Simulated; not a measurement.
# Dielectric response of Li2S (110) films, part 2 of 4

How well do thin antifluorite Li2S (110) films screen a perpendicular field?

Plane-wave DFT, PBEsol, built-in PAW (the session's first sound run).

So far. Step 2 (Relaxing the slab, 12 atoms, units 4): The gap is 3.62 eV, with the valence edge 5.40 eV and the conduction edge 1.78 eV under the upper vacuum level. Step 3 (Atoms held, 12 atoms, units 4, field 0.1 V/Å): The dipole is 0.0851 e·Å, and the gap on the mesh 3.563 eV.

### 4. Atoms held, 12 atoms, units 4, field -0.1 V/Å

Input file input.yaml:

```yaml
crystal:
  lattice:
    - [4.04465079, 0.0, 0.0]
    - [0.0, 5.72, 0.0]
    - [0.0, 0.0, 24.0669761826]
  atoms:
    - { symbol: S, position: [0.5, 0.5, 0.3788317292] }
    - { symbol: Li, position: [0.0, 0.722551729, 0.3808962423] }
    - { symbol: Li, position: [0.0, 0.277448271, 0.3808962423] }
    - { symbol: S, position: [0.0, 0.0, 0.4561975081] }
    - { symbol: Li, position: [0.5, 0.2505723677, 0.4591034014] }
    - { symbol: Li, position: [0.5, 0.7494276323, 0.4591034014] }
    - { symbol: S, position: [0.5, 0.5, 0.5438024805] }
    - { symbol: Li, position: [0.0, 0.75057236, 0.5408966016] }
    - { symbol: Li, position: [0.0, 0.24942764, 0.5408966016] }
    - { symbol: S, position: [0.0, 0.0, 0.6211682657] }
    - { symbol: Li, position: [0.5, 0.2225517268, 0.6191037629] }
    - { symbol: Li, position: [0.5, 0.7774482732, 0.6191037629] }
kpoints:
  mp_grid: { grid: [6, 6, 1] }
hamiltonian:
  xc: pbesol
scf:
  occupations: { method: fixed }
  convergence: { dr2_threshold: 1.0e-10 }
efield:
  axis: 3
  dipole_correction: true
  ramp_position: 0.97
  ramp_width: 0.06
  amplitude: -0.1
output:
  write_potential: true
  write_density: true
  volumetric_format: npy
```

Started as:

```
dft run input.yaml --threads 4 --pin off --max-ram 6144MiB --backend cpu --events-out ev --progress --plain --runs-dir out
```

Numbers of over 12 decimals in the logs are rounded to 6 here.

The log of the run:

```text
[...]
Crystal: 12 atoms, lattice volume = 556.799 Å³
Basis set: ecut = 420 eV, 10927 PW (Γ)
Bands: 36, of which v1, the nominal top of the filled ones, is band 24 counted from 1 (23 counted from 0)
Symmetry: 4 space group operations
k-points: 16 of 36
[...]
k-point 0: bands = [... 20 lower, -3.1904, -3.0277, -2.8371, -2.8206, 0.7420, 0.9259, 1.4374, 2.1967, ... 8 higher]
  k-point 1: bands = [... 20 lower, -3.0714, -2.9971, -2.9274, -2.9227, 0.9127, 1.0591, 1.5643, 2.2978, ... 8 higher]
  k-point 2: bands = [... 20 lower, -3.2408, -3.1293, -3.0374, -2.9251, 1.1995, 1.4029, 1.9243, 2.3977, ... 8 higher]
  k-point 15: bands = [... 20 lower, -3.3679, -3.2864, -3.0627, -2.9331, 2.4534, 2.5221, 2.6289, 2.6592, ... 8 higher]
[key lines of the parts left out:]
SCF converged after 12 iterations
Free energy (F): -5178.225058 eV
Fermi energy:    -2.820627 eV
Dipole field:    D = -0.027672 V/Å  (p = -0.085147 e·Å, saw-weighted, corrected)
```

The job ended after 11 s (4 threads of Arm Neoverse V2, shared host; peak memory 0.94 GiB; 41 s of CPU time).

The dipole is -0.0851 e·Å, and the gap on the mesh 3.563 eV.

### 5. Response with the atoms held, 12 atoms, units 4

This step: plane-wave DFT, PBEsol, built-in PAW; response to a field along the normal, atoms held.

The two fields give this film's response with the atoms held: the electronic part.

This step gave:

```
equivalent conductor thickness p/(ε₀AE) : 6.660 Å
distance between the outer atoms        : 5.832 Å
thickness                               : 8.089 Å
```

Local field over the applied field, running mean. From the potentials at -0.1 and 0.1 V/Å; running mean over 2.022 Å, taken twice. Table of local field over applied field by z:

z (Å), local field over applied field and a bar from the least value:
```
        5      0.993 ##############################
        6      0.957 #############################
        7      0.819 #######################
        8      0.553 #############
        9      0.298 ####
       10      0.204 
       11      0.237 #
       12      0.267 ##
       13      0.240 #
       14      0.204 
       15      0.285 ###
       16      0.534 #############
       17      0.805 #######################
       18      0.952 ############################
       19      0.992 ##############################
```

Electrons, planar mean, per unit field. The induced electron density by z:

```
z (Å)  induced electron density (e/Å³ per V/Å)
 4.16                                   3.6e-6
 4.61                                   9.5e-6
 5.05                                   2.5e-5
 5.50                                   6.2e-5
 5.79                                   1.1e-4
 6.24                                   2.6e-4
 6.69                                   5.8e-4
 7.13                                  0.00120
 7.58                                  0.00211
 8.02                                  0.00273
 8.47                                  0.00195
 8.91                                   9.3e-4
 9.21                                   8.2e-4
 9.66                                   4.0e-4
10.10                                  -6.8e-4
10.55                                  -9.9e-4
10.99                                  -2.2e-4
11.44                                  -3.9e-5
11.88                                  -5.0e-6
12.18                                   5.0e-6
12.63                                   3.9e-5
13.07                                   2.2e-4
13.52                                   9.9e-4
13.96                                   6.8e-4
14.41                                  -4.0e-4
14.86                                  -8.2e-4
15.15                                  -9.3e-4
15.60                                 -0.00195
16.04                                 -0.00273
16.49                                 -0.00211
16.94                                 -0.00120
17.38                                  -5.8e-4
17.83                                  -2.6e-4
18.27                                  -1.1e-4
18.57                                  -6.2e-5
19.02                                  -2.5e-5
19.46                                  -9.5e-6
19.91                                  -3.6e-6
```

By hand: between -0.1 and 0.1 V/Å the dipole changes by 0.1703 e·Å, a slope of 0.8515 e·Å²/V. A perfect conductor of thickness t has p = ε₀AEt, so t = 180.95 × 0.8515 / 23.135 = 6.66 Å (e/ε₀ = 180.95 V·Å, A in Å²).

The induced dipole is that of a conductor 6.66 Å thick.

### 6. Field on, atoms free, 12 atoms, field 0.05 V/Å

This step: plane-wave DFT, PBEsol, built-in PAW.

Now the atoms may follow the field. A weak field makes forces of meV/Å to tens of meV/Å, so the force tolerance is set well below the usual one.

input.yaml: that of step 4 with these lines changed.

```diff
@@ -30,3 +30,6 @@
   ramp_width: 0.06
-  amplitude: -0.1
+  amplitude: 0.05
+relax:
+  f_tol: 0.0006
+  max_steps: 70
 output:
```

The log of the run:

```text
[...]
Crystal: 12 atoms, lattice volume = 556.799 Å³
Basis set: ecut = 420 eV, 10927 PW (Γ), exchange–correlation on 60×80×324 points (8 copies of the dense FFT grid, shifted against one another)
Bands: 36, of which v1, the nominal top of the filled ones, is band 24 counted from 1 (23 counted from 0)
Symmetry: 4 space group operations
k-points: 16 of 36
[...]
SCF iter   1: F=—  HF=-5181.419109 eV  |F-HF|=—  |Δ(HF+E_count)|=         —  Δρ=2.18e-2  dr2=8.96e0  ethr=3.10e-3  p=0.056 e·Å  D=1.82e-2 V/Å  ΔV_dip=-0.44 eV  dr2_dipole=3.77e-4  V_vac-E_F(+/−)=10.64/9.98 eV  ⟨swp⟩=5.8  Hψ=2407  notcnv=0  defer=156
[...]
SCF iter  12: F=-5178.221622 eV  HF=-5178.221622 eV  |F-HF|=1.33e-10  |Δ(HF+E_count)|=   1.72e-9  Δρ=1.01e-7  dr2=5.63e-11  ethr=1.00e-12  p=0.043 e·Å  D=1.38e-2 V/Å  ΔV_dip=-0.33 eV  dr2_dipole=2.57e-14  V_vac-E_F(+/−)=5.77/5.00 eV  ⟨swp⟩=7.0  Hψ=2524  notcnv=0
SCF 1 converged in 12 iterations: F = -5178.221622 eV  dr2 = 5.63e-11
[...]
relax step   1: F+E_penalty+E_count = -5178.22162247 eV  Δ(F+E_penalty+E_count) = +0.000e0 eV  max|allowed force component| = 2.404e-2 eV/Å  Δτ_max = 0.0000 Å  (12 SCF iters, accepted)
[...]
SCF iter   7: F=-5178.221809 eV  HF=-5178.221809 eV  |F-HF|=1.47e-10  |Δ(HF+E_count)|=  9.13e-10  Δρ=1.09e-7  dr2=7.39e-11  ethr=1.00e-12  p=0.049 e·Å  D=1.61e-2 V/Å  ΔV_dip=-0.39 eV  dr2_dipole=3.58e-12  V_vac-E_F(+/−)=5.74/5.03 eV  ⟨swp⟩=7.0  Hψ=2534  notcnv=0
SCF 2 converged in 7 iterations: F = -5178.221809 eV  dr2 = 7.39e-11
relax step   2: F+E_penalty+E_count = -5178.22180938 eV  Δ(F+E_penalty+E_count) = -1.869e-4 eV  max|allowed force component| = 4.764e-3 eV/Å  Δτ_max = 0.0035 Å  (7 SCF iters, accepted)
SCF iter   1: F=—  HF=-5178.221735 eV  |F-HF|=—  |Δ(HF+E_count)|=         —  Δρ=1.82e-5  dr2=1.00e-5  ethr=3.30e-7  p=0.049 e·Å  D=1.61e-2 V/Å  ΔV_dip=-0.39 eV  dr2_dipole=3.54e-6  V_vac-E_F(+/−)=5.74/5.03 eV  ⟨swp⟩=2.4  Hψ=1072  notcnv=0  defer=160
[...]
SCF iter   6: F=-5178.221817 eV  HF=-5178.221817 eV  |F-HF|=8.91e-11  |Δ(HF+E_count)|=  7.99e-10  Δρ=7.21e-8  dr2=4.75e-11  ethr=1.00e-12  p=0.051 e·Å  D=1.64e-2 V/Å  ΔV_dip=-0.40 eV  dr2_dipole=3.73e-12  V_vac-E_F(+/−)=5.74/5.03 eV  ⟨swp⟩=7.0  Hψ=2468  notcnv=0
SCF 3 converged in 6 iterations: F = -5178.221817 eV  dr2 = 4.75e-11
relax step   3: F+E_penalty+E_count = -5178.22181688 eV  Δ(F+E_penalty+E_count) = -7.502e-6 eV  max|allowed force component| = 1.532e-3 eV/Å  Δτ_max = 0.0008 Å  (6 SCF iters, accepted)
SCF iter   1: F=—  HF=-5178.221736 eV  |F-HF|=—  |Δ(HF+E_count)|=         —  Δρ=4.48e-6  dr2=2.81e-7  ethr=2.24e-8  p=0.051 e·Å  D=1.64e-2 V/Å  ΔV_dip=-0.40 eV  dr2_dipole=5.83e-8  V_vac-E_F(+/−)=5.74/5.03 eV  ⟨swp⟩=2.1  Hψ=1036  notcnv=0  defer=112
[...]
SCF iter   5: F=-5178.221818 eV  HF=-5178.221818 eV  |F-HF|=9.64e-11  |Δ(HF+E_count)|=  7.49e-10  Δρ=8.98e-8  dr2=5.30e-11  ethr=1.00e-12  p=0.050 e·Å  D=1.64e-2 V/Å  ΔV_dip=-0.39 eV  dr2_dipole=7.40e-15  V_vac-E_F(+/−)=5.74/5.03 eV  ⟨swp⟩=7.0  Hψ=2504  notcnv=0
SCF 4 converged in 5 iterations: F = -5178.221818 eV  dr2 = 5.30e-11
relax step   4: F+E_penalty+E_count = -5178.22181828 eV  Δ(F+E_penalty+E_count) = -1.400e-6 eV  max|allowed force component| = 4.439e-5 eV/Å  Δτ_max = 0.0003 Å  (5 SCF iters, accepted)
NSCF: frozen V_eff on 16 k-points
the band table was solved once a step of the walk had ended and its energy, with any forces and stress, was formed, with the checks that follow a solve (4516 applications of the Hamiltonian). They found nothing against the state; the energy, forces and stress were not computed again (output.eigenvalues in the input reference)
[...]
SCF converged after 5 iterations
[...]
Free energy (F): -5178.221818 eV
[...]
Internal energy: -5178.221818 eV  (E = F + TS)
E sigma→0 (E₀):  -5178.221818 eV
Fermi energy:    -2.830337 eV
Dipole field:    D = 0.016381 V/Å  (p = 0.050406 e·Å, saw-weighted, corrected)
Work function:   not extracted (applied field tilts the vacuum); planar V_es + V_field profile in the machine report
[...]
--- Forces (eV/Å), atoms counted from 1 ---
  atom   1  S      0.00000000     0.00000000    -0.00000659
  atom   2  Li     0.00000000    -0.00000296    -0.00001841
  atom   3  Li     0.00000000     0.00000296    -0.00001841
  atom   4  S      0.00000000     0.00000000     0.00004396
  atom   5  Li     0.00000000    -0.00003997    -0.00001162
  atom   6  Li     0.00000000     0.00003997    -0.00001162
  atom   7  S      0.00000000     0.00000000     0.00003421
  atom   8  Li     0.00000000     0.00000711    -0.00001610
  atom   9  Li     0.00000000    -0.00000711    -0.00001610
  atom  10  S      0.00000000     0.00000000     0.00002203
  atom  11  Li     0.00000000    -0.00001233    -0.00000332
  atom  12  Li     0.00000000     0.00001233    -0.00000332
  max |Σ_I F_I| component: 5.28e-6 eV/Å
--- Band table (eV; the first three rows and the last of 16) ---
  k-point 0: bands = [... 20 lower, -3.1986, -3.0189, -2.8436, -2.8303, 0.7842, 0.9072, 1.4413, 2.2733, ... 8 higher]
  k-point 1: bands = [... 20 lower, -3.0577, -2.9943, -2.9400, -2.9377, 0.9804, 1.0183, 1.5636, 2.3004, ... 8 higher]
  k-point 2: bands = [... 20 lower, -3.2122, -3.1605, -3.0506, -2.9306, 1.2623, 1.3640, 1.9279, 2.4021, ... 8 higher]
  k-point 15: bands = [... 20 lower, -3.3365, -3.3205, -3.0152, -2.9803, 2.5311, 2.5623, 2.5889, 2.5985, ... 8 higher]
--- Relaxed structure (4 steps of the walk, 4 accepted, 0 SCFs on fresh bases) ---
  F+E_penalty+E_count = -5178.22181828 eV   max|allowed force component| = 4.439e-5 eV/Å
  atoms:
    - { symbol: S, position: [0.5, 0.5, 0.378676] }
    - { symbol: Li, position: [0, 0.722524, 0.380988] }
    - { symbol: Li, position: [0, 0.277476, 0.380988] }
    - { symbol: S, position: [0, 0, 0.456114] }
    - { symbol: Li, position: [0.5, 0.250597, 0.459120] }
    - { symbol: Li, position: [0.5, 0.749403, 0.459120] }
    - { symbol: S, position: [0.5, 0.5, 0.543724] }
    - { symbol: Li, position: [0, 0.750537, 0.540916] }
    - { symbol: Li, position: [0, 0.249463, 0.540916] }
    - { symbol: S, position: [0, 0, 0.621020] }
    - { symbol: Li, position: [0.5, 0.222591, 0.619209] }
    - { symbol: Li, position: [0.5, 0.777409, 0.619209] }
```

Elapsed: 22 s, on 4 threads; peak memory 0.9 GiB; 86 s of CPU time.

Hardly anything moved in the relaxation; the energy changed by under 0.2 meV an atom.

Numbers from this step:

* gap on the k-mesh: 3.615 eV
* dipole along the normal: 0.05041 e·Å

The relaxation took 4 steps and lowered the energy by 2.0e-4 eV; the largest force on the free atoms ends at 4.4e-5 eV/Å.

The dipole is 0.0504 e·Å, and the gap on the mesh 3.615 eV.

### 7. Relaxing in the field, 12 atoms, field -0.05 V/Å

The opposite sign, again from the field-free geometry; the difference of the two cancels what relaxes without a field.

input.yaml: that of step 6 with these lines changed.

```diff
@@ -30,3 +30,3 @@
   ramp_width: 0.06
-  amplitude: 0.05
+  amplitude: -0.05
 relax:
```

The log of the run:

```text
[...]
Crystal: 12 atoms, lattice volume = 556.799 Å³
Basis set: ecut = 420 eV, 10927 PW (Γ), exchange–correlation on 60×80×324 points (8 copies of the dense FFT grid, shifted against one another)
Bands: 36, of which v1, the nominal top of the filled ones, is band 24 counted from 1 (23 counted from 0)
Symmetry: 4 space group operations
k-points: 16 of 36
[...]
- { symbol: S, position: [0, 0, 0.456276] }
    - { symbol: Li, position: [0.5, 0.250537, 0.459084] }
    - { symbol: Li, position: [0.5, 0.749463, 0.459084] }
    - { symbol: S, position: [0.5, 0.5, 0.543886] }
    - { symbol: Li, position: [0, 0.750597, 0.540880] }
    - { symbol: Li, position: [0, 0.249403, 0.540880] }
    - { symbol: S, position: [0, 0, 0.621324] }
    - { symbol: Li, position: [0.5, 0.222524, 0.619012] }
    - { symbol: Li, position: [0.5, 0.777476, 0.619012] }
[key lines of the parts left out:]
SCF converged after 5 iterations
Free energy (F): -5178.221818 eV
Fermi energy:    -2.830337 eV
Dipole field:    D = -0.016382 V/Å  (p = -0.050408 e·Å, saw-weighted, corrected)
```

It took 22 s on 4 threads; peak memory 0.9 GiB; 85 s of CPU time.

No atom moved by 0.005 Å in the relaxation.

The relaxation took 4 steps and lowered the energy by 2.0e-4 eV; the largest force on the free atoms ends at 4.4e-5 eV/Å.

The dipole is -0.0504 e·Å, and the gap on the mesh 3.615 eV.

### 8. Response with the atoms relaxed, 12 atoms, units 4

This step: plane-wave DFT, PBEsol, built-in PAW; response to a field along the normal, atoms relaxed.

The two relaxed runs give the static response.

Numbers from this step:

```yaml
equivalent_conductor_thickness_p_eps_0ae: 7.885 Å
```

Local field over the applied field, running mean. From the potentials at -0.05 and 0.05 V/Å; running mean over 2.022 Å, taken twice. Table of local field over applied field by z:

z (Å), local field over applied field and a bar:
```
     4.16      0.999 ##############################
     4.61      0.997 ##############################
     5.05      0.993 ##############################
     5.50      0.982 #############################
     5.79      0.967 #############################
     6.24      0.917 ###########################
     6.69      0.822 ########################
     7.13      0.718 #####################
     7.58      0.576 ################
     8.02      0.432 ############
     8.47      0.299 #######
     8.91      0.185 ####
     9.21      0.121 ##
     9.66      0.087 #
    10.10      0.070 
    10.55      0.097 #
    10.99      0.134 ##
    11.44      0.158 ###
    11.88      0.171 ###
    12.18      0.171 ###
    12.63      0.158 ###
    13.07      0.134 ##
    13.52      0.097 #
    13.96      0.070 
    14.41      0.087 #
    14.86      0.121 ##
    15.15      0.185 ####
    15.60      0.299 #######
    16.04      0.432 ############
    16.49      0.576 ################
    16.94      0.718 #####################
    17.38      0.822 ########################
    17.83      0.917 ###########################
    18.27      0.967 #############################
    18.57      0.982 #############################
    19.02      0.993 ##############################
    19.46      0.997 ##############################
    19.91      0.999 ##############################
```

The induced dipole is that of a conductor 7.89 Å thick.

### 9. Relaxation, 18 atoms, units 6

This step: plane-wave DFT, PBEsol, built-in PAW.

System of this step: Li2S (110), 6 units. The cell holds 18 atoms: 6 S and 12 Li. Its edges and angles: a = 4.045 Å, b = 5.720 Å, c = 28.112 Å, α = 90.0°, β = 90.0°, γ = 90.0°. It derives from Li2S (antifluorite Li2S). Vacuum lies along c.

The next thickness, treated alike, so that differences show the interior and the faces cancel.

Input file input.yaml:

```yaml
crystal:
  lattice:
    - [4.04465079, 0.0, 0.0]
    - [0.0, 5.72, 0.0]
    - [0.0, 0.0, 28.111626971]
  atoms:
    - { symbol: S, position: [0.5, 0.5, 0.3201522277] }
    - { symbol: Li, position: [0.0, 0.75, 0.3201522277] }
    - { symbol: Li, position: [0.0, 0.25, 0.3201522277] }
    - { symbol: S, position: [0.0, 0.0, 0.3920913366] }
    - { symbol: Li, position: [0.5, 0.25, 0.3920913366] }
    - { symbol: Li, position: [0.5, 0.75, 0.3920913366] }
    - { symbol: S, position: [0.5, 0.5, 0.4640304455] }
    - { symbol: Li, position: [0.0, 0.75, 0.4640304455] }
    - { symbol: Li, position: [0.0, 0.25, 0.4640304455] }
    - { symbol: S, position: [0.0, 0.0, 0.5359695545] }
    - { symbol: Li, position: [0.5, 0.25, 0.5359695545] }
    - { symbol: Li, position: [0.5, 0.75, 0.5359695545] }
    - { symbol: S, position: [0.5, 0.5, 0.6079086634] }
    - { symbol: Li, position: [0.0, 0.75, 0.6079086634] }
    - { symbol: Li, position: [0.0, 0.25, 0.6079086634] }
    - { symbol: S, position: [0.0, 0.0, 0.6798477723] }
    - { symbol: Li, position: [0.5, 0.25, 0.6798477723] }
    - { symbol: Li, position: [0.5, 0.75, 0.6798477723] }
kpoints:
  mp_grid: { grid: [6, 6, 1] }
hamiltonian:
  xc: pbesol
scf:
  occupations: { method: fixed }
  convergence: { dr2_threshold: 1.0e-09 }
efield:
  axis: 3
  dipole_correction: true
  ramp_position: 0.97
  ramp_width: 0.06
relax:
  f_tol: 0.003
  max_steps: 100
output:
  eigenvalues: true
  write_potential: true
  write_density: true
  volumetric_format: npy
  elf: true
```

The log of the run:

```text
[...]
Crystal: 18 atoms, lattice volume = 650.374 Å³
Basis set: ecut = 420 eV, 12763 PW (Γ), exchange–correlation on 60×80×384 points (8 copies of the dense FFT grid, shifted against one another)
Bands: 54, of which v1, the nominal top of the filled ones, is band 36 counted from 1 (35 counted from 0)
Symmetry: 4 space group operations
k-points: 16 of 36
[...]
- { symbol: Li, position: [0.5, 0.248663, 0.535668] }
    - { symbol: Li, position: [0.5, 0.751337, 0.535668] }
    - { symbol: S, position: [0.5, 0.5, 0.607763] }
    - { symbol: Li, position: [0, 0.751254, 0.605967] }
    - { symbol: Li, position: [0, 0.248746, 0.605967] }
    - { symbol: S, position: [0, -2.3587926052520686e-19, 0.674895] }
    - { symbol: Li, position: [0.5, 0.222487, 0.672692] }
    - { symbol: Li, position: [0.5, 0.777513, 0.672692] }
[key lines of the parts left out:]
SCF converged after 7 iterations
Free energy (F): -7768.123379 eV
Fermi energy:    -2.124331 eV
Dipole field:    D = -0.000000 V/Å  (p = -0.000000 e·Å, saw-weighted, corrected)
Work function:   Φ+ = 5.4266 eV   Φ− = 5.4266 eV
```

Run time: 1.7 min. Hardware: 4 threads; peak memory 1.3 GiB.

The steps of the relaxation:

```
step  energy less that of the first step (eV)  largest force component (eV/Å)
   1                                   0.0000                          0.7043
   2                                  -0.3017                          0.1482
   3                                  -0.3333                          0.0668
   4                                  -0.3382                          0.0120
   5                                  -0.3383                          0.0208
   6                                  -0.3385                          0.0004
```

Forces are held to the 4 operations that the run works with; a distortion that breaks them can't arise in this run.

The atoms that moved most (Å):

```
atom     dx      dy      dz  length
 Li2  0.000  -0.157   0.201   0.255
 Li3  0.000   0.157   0.201   0.255
Li18  0.000   0.157  -0.201   0.255
Li17  0.000  -0.157  -0.201   0.255
  S1  0.000   0.000   0.139   0.139
 S16  0.000   0.000  -0.139   0.139
 Li5  0.000   0.007   0.055   0.055
 Li6  0.000  -0.007   0.055   0.055
```

The relaxation took 6 steps and lowered the energy by 0.34 eV; the largest force on the free atoms ends at 4.5e-4 eV/Å.

The gap is 3.52 eV, with the valence edge 5.43 eV and the conduction edge 1.91 eV under the upper vacuum level.

[end of part 2 of 4]

[Logs are printed without paths, hosts, clocks, repeated set-up lines and the standing remarks that a program may print on its own settings, such as how far it seeks lower states.]

[Hosts, paths, dates, database ids (printed as entryN), source tags and the programs' standing remarks are cut or masked in the printed files.]

[Maps of the electrostatic potential energy from the program leave out the sawtooth potential of an applied field or a dipole correction, so their vacuum need not be flat; planar profiles and work functions include it.]
